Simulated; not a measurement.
**Simulated STM of 1T-SbSCl, 3 layers, AB**

Wanted: filled- and empty-state images of 1T-SbSCl, 3 layers, AB.

Program: an electronic-structure code. Level of theory: plane-wave DFT, PBE-D4, built-in PAW, in the first sound run; inputs show where later runs differ. Results are calculated unless marked as measured.

Most raw output is cut from this account.

## (1) Set-up

The cell holds 9 atoms: 3 Cl, 3 Sb and 3 S. Cell: a = 3.980 Å, b = 3.980 Å, c = 59.433 Å, α = 90.0°, β = 90.0°, γ = 120.0°. Vacuum lies along c.

## (2) Relaxing the slab

The starting cell is a guess, so the in-plane lattice and the atoms are relaxed first, with the slab cut off from its images along the normal.

File input.yaml:

```yaml
crystal:
  lattice:
    - [3.97975, 0.0, 0.0]
    - [-1.989875, 3.4465646007, 0.0]
    - [0.0, 0.0, 59.4328721216]
  atoms:
    - { symbol: Cl, position: [0.6666666667, 0.3333333333, 0.380260943] }
    - { symbol: Sb, position: [0.0, 0.0, 0.4036416839] }
    - { symbol: S, position: [0.3333333333, 0.6666666667, 0.4258747133] }
    - { symbol: Cl, position: [0.0, 0.0, 0.4771931149] }
    - { symbol: Sb, position: [0.3333333333, 0.6666666667, 0.5005738557] }
    - { symbol: S, position: [0.6666666667, 0.3333333333, 0.5228068851] }
    - { symbol: Cl, position: [0.6666666667, 0.3333333333, 0.5741252867] }
    - { symbol: Sb, position: [0.0, 0.0, 0.5975060276] }
    - { symbol: S, position: [0.3333333333, 0.6666666667, 0.619739057] }
  periodic: [true, true, false]
kpoints:
  mp_grid: { grid: [8, 8, 1] }
hamiltonian:
  xc: pbe
  dispersion: d4
scf:
  occupations: { method: fermi_dirac, width: 0.05 }
  convergence: { dr2_threshold: 1.0e-09 }
relax:
  f_tol: 0.015
  max_steps: 90
  cell: {}
output:
  write_potential: true
  write_density: true
  volumetric_format: npy
```

Launch:

```
$ dft run input.yaml --threads 2 --pin off --max-ram 3072MiB --backend cpu --events-out ev --progress --plain --runs-dir out
```

Wall time 4.4 min (2 threads of AMD EPYC 7R43, shared host); peak memory 1.1 GiB.

Step by step:

```csv
step,energy less that of the first step (eV),largest force component (eV/Å),volume (Å³)
1,0.0000,1.6449,815.21
2,-0.6497,0.3669,823.73
3,-0.8146,0.2545,809.58
4,-0.9067,0.1189,793.81
5,-0.9609,0.0378,785.32
6,-0.9787,0.0268,779.75
7,-0.9812,0.0120,779.07
8,-0.9815,0.0103,777.77
9*,-0.9803,0.0102,777.77
```

Relaxation steps marked * repeat the geometry before them on a plane-wave basis chosen anew for their cell, so energy and pressure can jump there.

The run keeps the 6 symmetry operations that it works with, so distortions that break them were not tested.

```csv
cell as run,before,after,change
a (Å),3.980,3.887,-2.3 %
b (Å),3.980,3.887,-2.3 %
```

The atoms that moved most (Å, along periodic axes as changes of fractional coordinates times the final cell, across vacuum about the mean position):

```csv
atom,dx,dy,dz,length
S9,0.000,0.000,0.958,0.958
Sb8,0.000,0.000,0.846,0.846
Cl1,0.000,0.000,-0.834,0.834
Cl4,0.000,0.000,-0.491,0.491
Cl7,0.000,0.000,0.474,0.474
Sb2,0.000,0.000,-0.462,0.462
S3,0.000,0.000,-0.353,0.353
Sb5,0.000,0.000,-0.125,0.125
```

This step gave:

```
energy at zero smearing : -25405.0240 eV
```

The lattice constant a goes from 3.980 to 3.887 Å.

## (3) Band densities for the images

This step: plane-wave DFT, PBE-D4, built-in PAW; Tersoff-Hamann images.

In the Tersoff-Hamann model the current follows the density of the states between the Fermi level and the bias, at the tip's place. That density is a faint tail, so the mesh is dense, empty bands are added and converged tightly, and narrow windows give the spectrum.

The cell differs from the one that the last finished run ended in (c 59.433 → 33.025 Å).

File input.yaml:

```yaml
crystal:
  lattice:
    - [3.8872985322, 0.0, 0.0]
    - [-1.9436492661, 3.366499281, 0.0]
    - [0.0, 0.0, 33.0246157056]
  atoms:
    - { symbol: Cl, position: [0.6666666667, 0.3333333333, 0.2573837672] }
    - { symbol: Sb, position: [0.0, 0.0, 0.3107094411] }
    - { symbol: S, position: [0.3333333333, 0.6666666667, 0.3540316035] }
    - { symbol: Cl, position: [0.0, 0.0, 0.4422161899] }
    - { symbol: Sb, position: [0.3333333333, 0.6666666667, 0.4953769865] }
    - { symbol: S, position: [0.6666666667, 0.3333333333, 0.5387156728] }
    - { symbol: Cl, position: [0.6666666667, 0.3333333333, 0.6458744384] }
    - { symbol: Sb, position: [0.0, 0.0, 0.6992048404] }
    - { symbol: S, position: [0.3333333333, 0.6666666667, 0.7426162328] }
kpoints:
  mp_grid: { grid: [18, 18, 1] }
hamiltonian:
  xc: pbe
  dispersion: d4
scf:
  occupations: { method: fermi_dirac, width: 0.05 }
  convergence: { dr2_threshold: 1.0e-09 }
  n_extra_bands: 16
efield:
  axis: 3
  dipole_correction: true
  ramp_position: 0.97
  ramp_width: 0.06
output:
  band_densities:
    - { e_range: [-0.8, 0] }
    - { e_range: [-2.0, 0] }
    - { e_range: [-3.0, 0] }
    - { e_range: [0, 0.8] }
    - { e_range: [0, 2.0] }
    - { e_range: [0, 3.0] }
    - { e_range: [-3.0, -2.8] }
    - { e_range: [-2.8, -2.6] }
    - { e_range: [-2.6, -2.4] }
    - { e_range: [-2.4, -2.2] }
    - { e_range: [-2.2, -2.0] }
    - { e_range: [-2.0, -1.8] }
    - { e_range: [-1.8, -1.6] }
    - { e_range: [-1.6, -1.4] }
    - { e_range: [-1.4, -1.2] }
    - { e_range: [-1.2, -1.0] }
    - { e_range: [-1.0, -0.8] }
    - { e_range: [-0.8, -0.6] }
    - { e_range: [-0.6, -0.4] }
    - { e_range: [-0.4, -0.2] }
    - { e_range: [-0.2, 0.0] }
    - { e_range: [0.0, 0.2] }
    - { e_range: [0.2, 0.4] }
    - { e_range: [0.4, 0.6] }
    - { e_range: [0.6, 0.8] }
    - { e_range: [0.8, 1.0] }
    - { e_range: [1.0, 1.2] }
    - { e_range: [1.2, 1.4] }
    - { e_range: [1.4, 1.6] }
    - { e_range: [1.6, 1.8] }
    - { e_range: [1.8, 2.0] }
    - { e_range: [2.0, 2.2] }
    - { e_range: [2.2, 2.4] }
    - { e_range: [2.4, 2.6] }
    - { e_range: [2.6, 2.8] }
    - { e_range: [2.8, 3.0] }
  band_residual_tolerance: 0.0001
  dos: { projected: true, e_range: [-5, 4] }
  write_potential: true
  write_density: true
  volumetric_format: npy
```

The job ended after 86 s (2 threads; peak memory 1.3 GiB; 2.8 min of CPU time).

This step gave:

```
dipole along the normal        : 0.09782 e·Å
decay constant at -0.8 V       : 1.192 Å⁻¹
decay constant at -2 V         : 1.352 Å⁻¹
decay constant at -3 V         : 1.373 Å⁻¹
decay constant at +0.8 V       : 1.036 Å⁻¹
decay constant at +2 V         : 1.052 Å⁻¹
decay constant at +3 V         : 1.052 Å⁻¹
step between the vacuum levels : -1.353 eV
```

Tip height over the top atom over a1 and a2. Constant current at the density 6.020e-06 e/Å^3, sample bias +0.8 V.

Values in Å, 12 rows by 16 columns, each cell a mean:
```
2.72 2.70 2.65 2.57 2.46 2.31 2.14 2.05 2.07 2.22 2.39 2.51 2.61 2.67 2.71 2.73
2.68 2.63 2.54 2.37 2.07 1.85 1.79 1.79 1.77 1.98 2.34 2.50 2.61 2.67 2.70 2.70
2.60 2.50 2.31 1.90 1.77 1.83 1.86 1.83 1.75 1.90 2.34 2.51 2.60 2.65 2.67 2.65
2.49 2.29 1.91 1.78 1.86 1.91 1.90 1.84 1.76 2.03 2.39 2.53 2.60 2.63 2.62 2.58
2.35 2.04 1.79 1.84 1.89 1.89 1.86 1.80 1.93 2.29 2.46 2.55 2.59 2.59 2.56 2.50
2.27 1.97 1.78 1.79 1.80 1.79 1.81 1.99 2.26 2.43 2.52 2.56 2.57 2.56 2.52 2.44
2.31 2.13 1.92 1.83 1.86 1.98 2.18 2.35 2.45 2.51 2.55 2.57 2.57 2.54 2.50 2.43
2.43 2.39 2.35 2.33 2.36 2.41 2.46 2.51 2.54 2.56 2.57 2.57 2.56 2.55 2.52 2.49
2.56 2.56 2.56 2.56 2.56 2.57 2.57 2.57 2.57 2.57 2.57 2.57 2.57 2.57 2.57 2.57
2.65 2.66 2.66 2.65 2.64 2.62 2.59 2.57 2.56 2.55 2.55 2.56 2.58 2.61 2.63 2.64
2.71 2.71 2.70 2.68 2.65 2.61 2.56 2.52 2.50 2.49 2.52 2.55 2.60 2.64 2.67 2.70
2.73 2.73 2.70 2.66 2.60 2.53 2.45 2.39 2.37 2.40 2.46 2.53 2.60 2.66 2.70 2.73
```
Columns: a1 from 0 to 0.963; rows upwards: a2 from 0 to 0.963.

Tip height over the top atom over a1 and a2. Constant current at the density 1.602e-03 e/Å^3, sample bias +3 V.

Values in Å, 12 rows by 16 columns, each cell a mean:
```
2.29 2.34 2.40 2.46 2.51 2.55 2.58 2.59 2.59 2.57 2.54 2.49 2.44 2.37 2.31 2.28
2.36 2.42 2.48 2.54 2.58 2.61 2.63 2.63 2.62 2.59 2.55 2.50 2.44 2.37 2.33 2.32
2.44 2.50 2.55 2.60 2.63 2.65 2.66 2.65 2.63 2.60 2.55 2.50 2.44 2.38 2.36 2.38
2.50 2.56 2.60 2.64 2.66 2.67 2.67 2.65 2.63 2.59 2.54 2.48 2.43 2.39 2.40 2.44
2.55 2.59 2.63 2.65 2.66 2.67 2.66 2.64 2.60 2.56 2.50 2.45 2.41 2.41 2.44 2.49
2.56 2.60 2.63 2.64 2.65 2.64 2.63 2.60 2.56 2.51 2.46 2.42 2.40 2.42 2.46 2.51
2.55 2.58 2.60 2.61 2.61 2.60 2.57 2.54 2.50 2.45 2.41 2.38 2.39 2.42 2.47 2.51
2.52 2.54 2.55 2.55 2.54 2.53 2.50 2.47 2.43 2.40 2.37 2.37 2.39 2.42 2.46 2.49
2.46 2.47 2.47 2.47 2.46 2.45 2.43 2.41 2.39 2.38 2.37 2.38 2.39 2.41 2.43 2.45
2.39 2.39 2.39 2.39 2.40 2.40 2.40 2.41 2.41 2.41 2.41 2.41 2.40 2.40 2.39 2.39
2.31 2.31 2.33 2.35 2.38 2.41 2.44 2.46 2.47 2.47 2.46 2.44 2.42 2.39 2.36 2.33
2.27 2.29 2.33 2.38 2.43 2.48 2.51 2.53 2.54 2.53 2.51 2.47 2.43 2.38 2.33 2.29
```
Columns: a1 from 0 to 0.963; rows upwards: a2 from 0 to 0.963.

Tip height over the top atom over a1 and a2. Constant current at the density 1.911e-09 e/Å^3, sample bias -0.8 V.

Ten even steps from '0' (3.955 Å) to '9' (4.041 Å):
```
444455555666666666555554444
444555666667777666665554444
445556667777777776665554444
455566778888888877665554444
455667788889888877665544444
556677889999998877665544444
556678899999998876655444444
556788999999998876554433344
566788999999988766544333344
566788999999887665433333334
567789999999877654332222334
567788999988776543322122334
567788999887765432211112234
567788888877654322111112234
566788888766543211000011234
566777777665432110000011234
566677766654322100000012234
556666665543321000000012334
556666655433211000000112334
555555554432211000001122344
555555544332111000011123344
455554443332211111112233344
444444443332222112222333444
444444443333322222333334444
444444444433333333334444444
444444444444444444444444444
444444555555555555555544444
```
Columns: a1 from 0 to 0.963; rows upwards: a2 from 0 to 0.963.

Tip height over the top atom over a1 and a2. Constant current at the density 4.277e-06 e/Å^3, sample bias -3 V.

Values in Å, 12 rows by 16 columns, each cell a mean:
```
3.90 3.92 3.94 3.98 4.01 4.03 4.05 4.06 4.05 4.04 4.02 4.00 3.96 3.93 3.91 3.89
3.93 3.95 3.99 4.03 4.05 4.07 4.09 4.09 4.08 4.06 4.03 4.00 3.96 3.93 3.91 3.91
3.96 4.00 4.03 4.07 4.09 4.11 4.11 4.11 4.09 4.07 4.03 4.00 3.96 3.93 3.93 3.93
4.00 4.03 4.07 4.09 4.11 4.12 4.12 4.11 4.09 4.06 4.02 3.99 3.96 3.94 3.94 3.96
4.02 4.06 4.08 4.11 4.12 4.12 4.11 4.09 4.07 4.03 4.00 3.97 3.95 3.95 3.96 3.99
4.03 4.06 4.08 4.10 4.10 4.10 4.08 4.06 4.03 4.00 3.97 3.95 3.94 3.95 3.97 4.00
4.03 4.05 4.06 4.07 4.07 4.06 4.04 4.02 3.99 3.97 3.95 3.94 3.94 3.95 3.98 4.00
4.01 4.02 4.03 4.03 4.03 4.02 4.00 3.98 3.96 3.94 3.93 3.93 3.94 3.95 3.97 3.99
3.98 3.98 3.98 3.98 3.98 3.97 3.96 3.95 3.94 3.93 3.93 3.93 3.94 3.95 3.96 3.97
3.94 3.94 3.94 3.94 3.94 3.94 3.94 3.95 3.95 3.95 3.95 3.95 3.94 3.94 3.94 3.94
3.91 3.91 3.91 3.92 3.93 3.95 3.96 3.97 3.98 3.98 3.97 3.96 3.95 3.94 3.92 3.91
3.89 3.90 3.91 3.93 3.96 3.98 4.00 4.01 4.02 4.01 4.00 3.98 3.96 3.93 3.91 3.89
```
Columns: a1 from 0 to 0.963; rows upwards: a2 from 0 to 0.963.

Density over a1 and a2. Constant height 4 Å over the top atom, sample bias +0.8 V.

Ten even steps from '0' (2.44 × 1e-7 e/Å³) to '9' (3.32 × 1e-7 e/Å³):
```
999887665443333344566788999
998876654333223334566788999
988766543322222334566788999
887665432211112234566788999
876654321111111234566788888
766543211000011234566788888
665432110000011234566778877
654321100000011234566777776
543321000000012334566777766
543211000000112345566777665
433211000001123345666776665
432211000011223455666666655
432211111112234455666666554
433221111223344556666666554
433322222333445566666666554
443333333344555666666666555
544444444455556666666666555
555555555556666666666666665
666666666666666666666666666
666666666666666666666666666
777777777777666666666677777
888888877777666666666777778
888888887776666666666777888
999998887766655555666778889
999998877666555555666778899
999998876655544455566788999
999988766554444445566788999
```
Columns: a1 from 0 to 0.963; rows upwards: a2 from 0 to 0.963.

The local density of states 4 A over the top atom by energy, zero at the Fermi level of the run, which the smearing sets inside the gap; values in e/(Å³ eV):

```csv
energy (eV),mean over the cell,over S (atom 9),over Sb (atom 8)
-2.90,7.9e-7,1.1e-6,6.7e-7
-2.70,1.4e-6,2.2e-6,1.1e-6
-2.50,2.3e-7,4.2e-7,1.6e-7
-2.30,3.1e-9,4.4e-9,2.7e-9
-2.10,6.9e-7,9.1e-7,2.5e-7
-1.90,1.0e-6,1.5e-6,2.8e-7
-1.70,4.3e-6,5.7e-6,3.5e-6
-1.50,5.9e-6,8.7e-6,4.7e-6
-1.30,6.5e-6,9.8e-6,4.9e-6
-1.10,2.2e-7,2.5e-7,2.2e-7
-0.90,3.0e-7,3.9e-7,2.6e-7
-0.70,2.2e-9,2.7e-9,2.1e-9
-0.50,7.3e-9,7.8e-9,7.2e-9
-0.30,8.0e-11,1.1e-10,6.6e-11
-0.10,0,0,0
0.10,0,0,0
0.30,3.1e-7,2.2e-7,3.8e-7
0.50,4.6e-7,3.7e-7,5.3e-7
0.70,7.0e-7,6.2e-7,7.5e-7
0.90,7.3e-6,7.5e-6,7.1e-6
1.10,3.1e-5,4.1e-5,2.7e-5
1.30,1.6e-5,1.9e-5,1.5e-5
1.50,3.2e-5,3.8e-5,2.9e-5
1.70,4.0e-5,4.9e-5,3.7e-5
1.90,1.6e-5,1.3e-5,1.0e-5
2.10,4.0e-5,4.8e-5,3.5e-5
2.30,3.7e-5,4.9e-5,2.3e-5
2.50,3.7e-5,4.6e-5,3.2e-5
2.70,7.5e-5,7.5e-5,9.5e-5
2.90,2.0e-5,2.1e-5,2.9e-5
```

States from 0 to 3 eV. Planar mean of the window's density against height over the top atom:

```csv
height over the top atom (Å),planar mean of the window's density (e/Å³)
1.50,0.0120
1.75,0.00724
2.00,0.00439
2.25,0.00266
2.50,0.00160
2.75,9.6e-4
3.00,5.8e-4
3.25,3.4e-4
3.50,2.0e-4
3.75,1.2e-4
4.00,7.1e-5
4.25,4.2e-5
4.50,2.5e-5
4.75,1.5e-5
5.00,8.6e-6
5.25,5.1e-6
5.50,3.0e-6
5.75,1.8e-6
6.00,1.1e-6
6.25,6.5e-7
6.50,3.9e-7
6.75,2.3e-7
7.00,1.4e-7
```

Projected DOS per atom over height of the atomic layer and energy from the Fermi level. Layers: Cl Sb S Cl Sb S Cl Sb S from below.

Values in states/eV, 22 rows by 9 columns, each cell a mean:
```
0.28 1.37 0.78 0.01 0.02 0.01 0.00 0.00 0.00
0.33 2.07 0.96 0.24 1.09 0.60 0.00 0.02 0.01
0.32 1.93 0.82 0.35 2.11 1.02 0.18 0.89 0.49
0.23 1.54 0.53 0.31 1.91 0.84 0.37 2.10 1.05
0.25 1.25 0.41 0.24 1.59 0.57 0.34 2.05 0.89
0.06 0.40 0.10 0.24 1.26 0.44 0.24 1.49 0.55
0.02 0.15 0.03 0.09 0.56 0.15 0.23 1.31 0.44
0.00 0.00 0.00 0.03 0.17 0.03 0.11 0.69 0.19
0.00 0.00 0.00 0.00 0.00 0.00 0.02 0.16 0.03
0.00 0.00 0.00 0.00 0.00 0.00 0.00 0.01 0.00
0.28 0.29 0.62 0.02 0.01 0.02 0.00 0.00 0.00
0.87 0.68 1.15 0.24 0.21 0.45 0.01 0.01 0.01
0.27 0.21 0.38 0.81 0.67 1.18 0.11 0.11 0.23
0.05 0.03 0.04 0.35 0.30 0.53 0.94 0.78 1.42
1.60 0.14 2.01 0.22 0.02 0.17 0.37 0.30 0.54
2.53 0.19 2.23 0.63 0.09 0.92 0.04 0.01 0.03
1.54 0.20 0.60 2.46 0.26 2.83 0.58 0.08 0.78
1.29 0.41 0.52 2.00 0.20 1.04 2.99 0.24 3.30
1.86 0.89 0.92 1.17 0.35 0.48 1.78 0.20 0.94
0.95 0.66 0.63 1.72 0.77 0.82 1.12 0.34 0.42
0.79 0.70 0.64 1.27 0.74 0.70 1.81 0.80 0.84
0.67 0.79 0.68 0.96 0.75 0.65 1.24 0.75 0.67
```
Columns: height of the atomic layer (Å) from 8.5 to 24.5 (not evenly spaced); rows upwards: energy from the Fermi level (eV) from -4.97 to 3.92.

Band density in the ca plane at fractional y = 0.000, with atoms of Sb and Cl within 0.2 Å of it.

Values in Å⁻³, 6 rows by 16 columns, each cell a mean:
```
 0.000  0.000  0.000  0.000  0.001  0.003  0.051  0.018  0.008  0.003  0.001  0.007  0.005  0.001  0.000  0.000
 0.000  0.000  0.000  0.000  0.002  0.006  0.014  0.023  0.008  0.010  0.001  0.002  0.001  0.000  0.000  0.001
 0.000  0.000  0.000  0.000  0.003  0.020  0.009  0.004  0.024  0.022  0.003  0.000  0.000  0.001  0.001  0.001
 0.000  0.000  0.000  0.000  0.003  0.016  0.007  0.005  0.019  0.019  0.002  0.000  0.000  0.001  0.001  0.001
 0.000  0.000  0.000  0.000  0.001  0.004  0.024  0.034  0.006  0.007  0.001  0.003  0.002  0.000  0.000  0.000
 0.000  0.000  0.000  0.000  0.000  0.003  0.057 -0.004  0.008  0.003  0.001  0.007  0.006  0.001  0.000  0.000
```
Columns run along c (16.0 Å, from fractional 0.09 to 0.57 of the cell), rows up along a (3.9 Å). Atoms in or near the plane, at fractional coordinates: Sb at (0.31, 0.00), Cl at (0.44, 0.00).

(Part 1 of 2 ends here.)

[Logs are printed without paths, hosts, clocks, repeated set-up lines and the standing remarks that a program may print on its own settings, such as how far it seeks lower states.]

[Hosts, paths, dates, database ids (printed as entryN), source tags and the programs' standing remarks are cut or masked in the printed files.]
